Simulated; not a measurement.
# Phonon-limited resistivity of LaCrGe3 (P6_3/mmc), part 2 of 4

How good a conductor is LaCrGe3 (P6_3/mmc) when only phonons scatter, and how much computing does the answer need?

DFT PBEsol, scalar-relativistic, plane waves, PAW; PAW set soft_1.

So far. Step 2 (Relaxing cell and atoms): The largest force is now 7.0e-4 eV/Å and the largest stress component 0.0069 GPa. Step 3 (Tight relaxation): The largest force is now 9.1e-5 eV/Å and the largest stress component 1.0e-3 GPa, small enough for phonons. The relaxed cell has a = 6.126, c = 5.654 Å (conventional setting).

## Step 4: Phonons by linear response: q 2×2×2, k 4×4×4

Before any scattering is computed, the phonons show whether the structure is a minimum.

Input file input.yaml:

```yaml
crystal:
  lattice:
    - [6.1264613153, 0.0, 0.0]
    - [-3.0632306577, 5.3056711344, 0.0]
    - [0.0, 0.0, 5.6537633816]
  atoms:
    - { symbol: La, position: [0.3333333333, 0.6666666667, 0.75] }
    - { symbol: La, position: [0.6666666667, 0.3333333333, 0.25] }
    - { symbol: Cr, position: [0.0, 0.0, 0.0], spin: 1.46 }
    - { symbol: Cr, position: [0.0, 0.0, 0.5], spin: 1.46 }
    - { symbol: Ge, position: [0.1911143319, 0.3822286638, 0.25] }
    - { symbol: Ge, position: [0.8088856681, 0.1911143319, 0.75] }
    - { symbol: Ge, position: [0.6177713362, 0.8088856681, 0.25] }
    - { symbol: Ge, position: [0.8088856681, 0.6177713362, 0.75] }
    - { symbol: Ge, position: [0.1911143319, 0.8088856681, 0.25] }
    - { symbol: Ge, position: [0.3822286638, 0.1911143319, 0.75] }
kpoints:
  mp_grid: { grid: [4, 4, 4] }
hamiltonian:
  xc: pbesol
  pseudopotentials: { kind: paw, paw: { folder: soft_1 }, xc_functional: pbe }
scf:
  occupations: { method: gaussian, width: 0.15 }
output:
  eigenvalues: true
  populations: true
magnetization:
  spin_polarized: true
phonons:
  method: dfpt
  qmesh: [2, 2, 2]
  temperatures: { t_max: 1000, t_step: 50 }
  qpath:
    path:
      - [[0.0, 0.0, 0.0], [0.5, 0.0, 0.0], [0.33333333, 0.33333333, 0.0], [0.0, 0.0, 0.0], [0.0, 0.0, 0.5], [0.5, 0.0, 0.5], [0.33333333, 0.33333333, 0.5], [0.0, 0.0, 0.5]]
      - [[0.5, 0.0, 0.5], [0.5, 0.0, 0.0]]
      - [[0.33333333, 0.33333333, 0.5], [0.33333333, 0.33333333, 0.0]]
    npoints: 10
```

On the command line:

```
$ dft run input.yaml --threads 8 --pin off --max-ram 20480MiB --backend cpu --events-out ev --progress --plain --runs-dir out
```

Numbers of over 12 decimals in the logs are rounded to 6 here.

The program printed:

```text
Warning: phonons: the dynamical matrix that this run interpolates holds no multipole term above the dipole-dipole one, and a site of this crystal is no centre of inversion, so its interpolated transverse optical and acoustic branches and sound speeds can stay off near Gamma, and the density of states and the thermodynamics with them. What a run solves at a wave vector of phonons.qpoints, Gamma apart, where the deck admits one, is free of this, and under fd what a larger phonons.supercell samples
[...]
Crystal: 10 atoms, lattice volume = 183.776 Å³
Basis set: ecut = 420 eV, 3577 PW (Γ), exchange–correlation on 90×90×80 points (8 copies of the dense FFT grid, shifted against one another)
Bands: 83, of which v1, the nominal top of the filled ones, is band 67 counted from 1 (66 counted from 0)
Symmetry: 24 space group operations
[...]
k-points: 12 of 64
[...]
Starting moments: Σ|m| = 2.92 μB on 2 of 10 sites
[...]
SCF 1 converged in 14 iterations: F = -44547.499646 eV  dr2 = 2.32e-9
[...]
a single point of the input's cell can leave the moments in the input for a lower state (scf.lower_state_search): this run first made a single point of its cell. This run's own SCFs start from the density of the state that the single point found, with the moments in the input. The single point stayed on the moments in the input.
[...]
Stability of the state it starts from, as read at its close in the collinear treatment: not read negative (Ritz values of 1 − χ₀K, real part plus size of imaginary part, from 0.66 to 0.77, by its mixing steps under the symmetry group of the SCF that read it); its run was given moments
[...]
SCF iter   1: F=—  HF=-44547.499628 eV  |F-HF|=—  |Δ(HF+E_count)|=         —  Δρ=2.15e-7 (↑2.12e-7 ↓2.15e-7)  dr2=3.45e-10  dr2_m=9.39e-12  M=2.672 μB ∫|m|=3.604 μB  β_m=0.65  ethr=8.13e-8  ⟨swp⟩=4.0  Hψ=14339  notcnv=0
eigensolver tolerance schedule: the retry pair's looser diagonalisation over-reported the residual by 315608.95 of it (diagonalisation noise at an unbounded share of the residual, at the tolerance the schedule requests for it); recorded, not acted on — ethr = c·dr2/N_el stays at c = 1.0e-1
[...]
SCF iter   2: F=—  HF=-44547.499646 eV  |F-HF|=—  |Δ(HF+E_count)|=   1.74e-5  Δρ=1.25e-7 (↑1.25e-7 ↓1.11e-7)  dr2=1.78e-10  dr2_m=1.92e-12  M=2.672 μB ∫|m|=3.604 μB  β_m=0.65  ethr=1.00e-12  ⟨swp⟩=4.0  Hψ=5291  notcnv=0
[...]
SCF iter   7: F=-44547.499646 eV  HF=-44547.499646 eV  |F-HF|=1.46e-11  |Δ(HF+E_count)|=    0.00e0  Δρ=1.08e-8 (↑1.08e-8 ↓6.39e-9)  dr2=3.87e-13  dr2_m=1.19e-14  M=2.672 μB ∫|m|=3.604 μB  ethr=1.00e-12  ⟨swp⟩=4.8  Hψ=9162  notcnv=0
SCF 2 converged in 7 iterations: F = -44547.499646 eV  dr2 = 3.87e-13
[...]
SCF iter   3: F=-44547.499646 eV  HF=-44547.499646 eV  |F-HF|=7.28e-12  |Δ(HF+E_count)|=  7.28e-12  Δρ=3.04e-8 (↑3.04e-8 ↓2.48e-8)  dr2=5.40e-12  dr2_m=8.03e-14  M=2.672 μB ∫|m|=3.604 μB  ethr=1.00e-12  ⟨swp⟩=4.2  Hψ=6641  notcnv=0
SCF 3 converged in 3 iterations: F = -44547.499646 eV  dr2 = 5.40e-12
phonons: the bands overlap, so this run is a metal and interpolates without the dipole-dipole term. If the crystal is really an insulator or semiconductor, its LO-TO splitting is missing
NSCF: frozen V_eff on 12 k-points
[...]
DFPT response loops at q = (0, 0, 0) (fractional): preconditioner auto → Kerker (q_TF=auto, 2.588 Å⁻¹) (partly filled bands, converged f_vac=0.000); β = 1.00, the filter's whole step (`scf.mixing.beta` (0.30) is not read by the response loops under this deck's `scf.mixing.preconditioner`; to damp them name `kerker` or `kerker_dos`, under which they read `scf.mixing.beta`, and type it under 1.00, their step now; both keys bind the ground state too); Broyden in place of MSR1
[...]
SCF converged after 7 iterations
Magnetization: 2.6721 μB (68.3361 up, 65.6639 down)
Absolute magnetization: 3.5991 μB (∫|ρ↑−ρ↓|, with the PAW one-centre terms)
[...]
Per-site moments (μB) at R_I (Å): [(-0.036016, 1.268106), (-0.036016, 1.268106), (1.393162, 1.019678), (1.393162, 1.019678), (-0.024939, 1.019678), (-0.024939, 1.019678), (-0.024939, 1.019678), (-0.024939, 1.019678), (-0.024939, 1.019678), (-0.024939, 1.019678)]
Free energy (F): -44547.499646 eV
[...]
Internal energy: -44547.460317 eV  (E = F + TS)
E sigma→0 (E₀):  -44547.479981 eV
Entropy (-TS):   -0.039328 eV (-3.933 meV/atom)
Fermi energy:    13.909802 eV
[...]
--- Band table (eV; the first three rows and the last of 24) ---
  k-point 0 ↑: bands = [... 63 lower, 12.1133, 12.9037, 12.9037, 13.4245, 13.4245, 14.2209, 14.2209, 14.3833, ... 12 higher]
  k-point 1 ↑: bands = [... 63 lower, 12.4026, 13.1611, 13.2254, 13.2254, 13.5378, 13.5378, 14.3785, 14.5146, ... 12 higher]
  k-point 2 ↑: bands = [... 63 lower, 12.2697, 13.4487, 13.4487, 13.5535, 13.5535, 13.5535, 13.5535, 15.3715, ... 12 higher]
  k-point 11 ↓: bands = [... 63 lower, 12.5735, 13.1834, 13.1834, 14.1504, 14.1504, 14.7871, 14.7871, 15.0144, ... 12 higher]
--- Phonons (Γ-DFPT): 7 representative perturbations + reference (Σ response iterations 26) ---
  ASR residual: 1.746e-4 → 0.000e0 eV/Å²; symmetrization residual: 4.452e-6 eV/Å²
  ASR residual per site (eV/Å²): 7.48e-5 7.48e-5 1.75e-4 1.75e-4 2.78e-5 2.78e-5 2.78e-5 2.78e-5 2.78e-5 2.78e-5
  Γ frequencies (cm⁻¹): 0.00 0.00 0.00 74.14 74.14 81.35 118.04 118.04 134.71 139.93 139.93 140.77 148.74 148.74 153.49 170.22 173.91 173.91 205.38 205.80 205.80 222.95 222.95 236.03 236.03 238.86 247.42 266.09 266.09 310.20
--- Phonons (arbitrary-q DFPT): 4 irreducible q on the 2×2×2 mesh ---
  q = [0.0000, 0.0000, 0.0000] (star 1, of the zone-centre solve; hermiticity 7.39e-7, symmetrization 1.82e-8): -0.00 0.00 0.00 74.14 74.14 81.35 118.04 118.04 134.71 139.93 139.93 140.77 148.74 148.74 153.49 170.22 173.91 173.91 205.38 205.80 205.80 222.95 222.95 236.03 236.03 238.86 247.42 266.09 266.09 310.20
  q = [0.0000, 0.0000, -0.5000] (star 1, 7 solved perturbations in 133 linear systems a pass and spin channel, the states on 24 of 64 k-point pairs; hermiticity 4.18e-7, symmetrization 3.84e-9): 68.12 68.12 68.12 68.12 105.42 105.42 115.48 115.48 115.48 115.48 128.85 128.85 146.98 146.98 169.22 169.22 169.22 169.22 212.69 212.69 212.69 212.69 223.81 223.81 254.81 254.81 254.81 254.81 297.43 297.43
[...]
sum rule: each row above includes the acoustic sum rule's correction from the zone centre's row sums; it moved no ω² by more than (0.96 cm⁻¹)²
  mesh force constants: q→R imaginary residual 1.87e-17; ASR residual 1.746e-4 → 0.000e0 eV/Å²; symmetrization residual 7.105e-15 eV/Å²
  interpolated dispersion: 93 rows × 30 modes
  density of states and harmonic sums: on the 12×12×12 q-mesh, interpolated from the force constants of a 2×2×2 supercell (no non-analytic term)
  largest difference from the sums on the solved wave vectors: F 8.69e-2 eV, S 1.19e-4 and C_V 3.22e-5 eV/K
  zero-point energy: 0.314770 eV/cell   skipped modes (ω ≤ 0): 3   left out of the sums: 5.79e-5 of the cell's modes: C_V's classical limit lies that fraction below 3 k_B per atom; for a crystal, a wire or a layer, F and S can be off by more, and a phonons.interpolated_qmesh denser along its periods is the remedy for the sampling
--- Löwdin populations: 10 sites ---
  site symbol       q [e]    m [muB]
     0     La     10.8511    -0.0770
     1     La     10.8511    -0.0770
     2     Cr     13.7456     1.5821
     3     Cr     13.7456     1.5821
     4     Ge     14.0814    -0.0581
     5     Ge     14.0814    -0.0581
     6     Ge     14.0814    -0.0581
     7     Ge     14.0814    -0.0581
     8     Ge     14.0814    -0.0581
     9     Ge     14.0814    -0.0581
  spilling = 0.002372 (of n_electrons = 134.000000)
```

It took 17 min on 8 threads of Arm Neoverse V1, shared host; peak memory 3.8 GiB.

This step gave:

```
magnetization                                                                  : 2.672 μB
absolute magnetization                                                         : 3.599 μB
zero point energy                                                              : 0.3148 eV/cell
share of imaginary modes in the plain interpolation between solved wavevectors : 0
highest frequency, solved or plainly interpolated                              : 310.5 cm⁻¹
Debye temperature (second moment)                                              : 337 K
```

Solved on the 2×2×2 mesh alone; all other wavevectors are interpolated. The phonon branches at the labelled points (cm⁻¹):

```csv
point,branch 1,branch 2,branch 3,branch 4,branch 27,branch 28,branch 29,branch 30
Γ,0,0,0,74,247,266,266,310
halfway,46,48,72,77,239,269,283,308
M,51,77,78,81,243,272,294,307
halfway,55,72,82,90,240,279,292,306
K,63,63,88,102,238,287,287,306
halfway,52,57,69,79,239,272,285,308
Γ,0,0,0,74,247,266,266,310
halfway,44,44,72,73,263,263,266,310
A,68,68,68,68,255,255,297,297
halfway,71,71,86,86,267,267,294,294
L,74,74,104,104,276,276,289,289
halfway,82,82,104,104,276,276,288,288
H,96,96,100,100,276,276,288,288
halfway,74,74,90,90,269,269,293,293
A,68,68,68,68,255,255,297,297
jump to L,74,74,104,104,276,276,289,289
halfway,75,78,78,88,261,268,289,304
M,51,77,78,81,243,272,294,307
jump to H,96,96,100,100,276,276,288,288
halfway,82,82,91,98,257,283,283,303
K,63,63,88,102,238,287,287,306
```

Among the solved wavevectors the lowest mode, translations apart, is 50.9 cm⁻¹, so these are real on this k mesh.

(Continued in part 3 of 4.)

[Logs are printed without paths, hosts, clocks, repeated set-up lines and the standing remarks that a program may print on its own settings, such as how far it seeks lower states.]

[Hosts, paths, dates, database ids (printed as entryN), source tags and the programs' standing remarks are cut or masked in the printed files.]
